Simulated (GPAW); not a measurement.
**Work function of ZrGe2P4 monolayer at several levels**

The cell holds 7 atoms: 4 P, 2 Ge and 1 Zr. Its edges and angles: a = 3.736 Å, b = 3.736 Å, c = 27.749 Å, α = 90.0°, β = 90.0°, γ = 120.0°. Vacuum lies along c.

```xyz
7
Lattice="3.7364 0.0000 0.0000 -1.8682 3.2358 0.0000 0.0000 0.0000 27.7493" Properties=species:S:1:pos:R:3
P     0.0000    0.0000    9.0000
Ge    0.0000    2.1572   10.0393
P     0.0000    2.1572   12.3863
Zr    0.0000    0.0000   13.8746
P     0.0000    2.1572   15.3630
Ge    0.0000    2.1572   17.7099
P     0.0000    0.0000   18.7493
```

```yaml
method: GPAW, PAW setups; slab in vacuum (and 2 further levels or steps)
program: GPAW 26.7.0
settings_of_one_run: mode pw, cutoff 400 eV, PBE, k mesh (9, 9), fermi-dirac smearing, smearing width 0.05 eV, nbands 200, dipole on, probe 6.8 Å, vac 9 Å
cost: 10 runs, 35 min in all on 1 thread of Intel Xeon Platinum 8259CL at 2.50GHz (Skylake/Cascade Lake), shared host (the runs of this entry)
notes: The layer’s cell and atoms come from the relaxation; spin-orbit coupling and temperature are left out.
work_function_upper_and_lower_face: 5.592 and 5.577 eV
dipole_along_the_normal: 7.9e-4 e Å, near the numerical noise
```

With plane waves and PBE the work function is 5.59 eV on the upper face and 5.58 eV on the lower. Over the sound runs of the table the upper face's work function spans 5.372 (lcao) to 5.906 eV (vdW-DF2).

[Logs are printed without paths, hosts, clocks, repeated set-up lines and the standing remarks that a program may print on its own settings, such as how far it seeks lower states.]

[Hosts, paths, dates, database ids (printed as entryN), source tags and the programs' standing remarks are cut or masked in the printed files.]
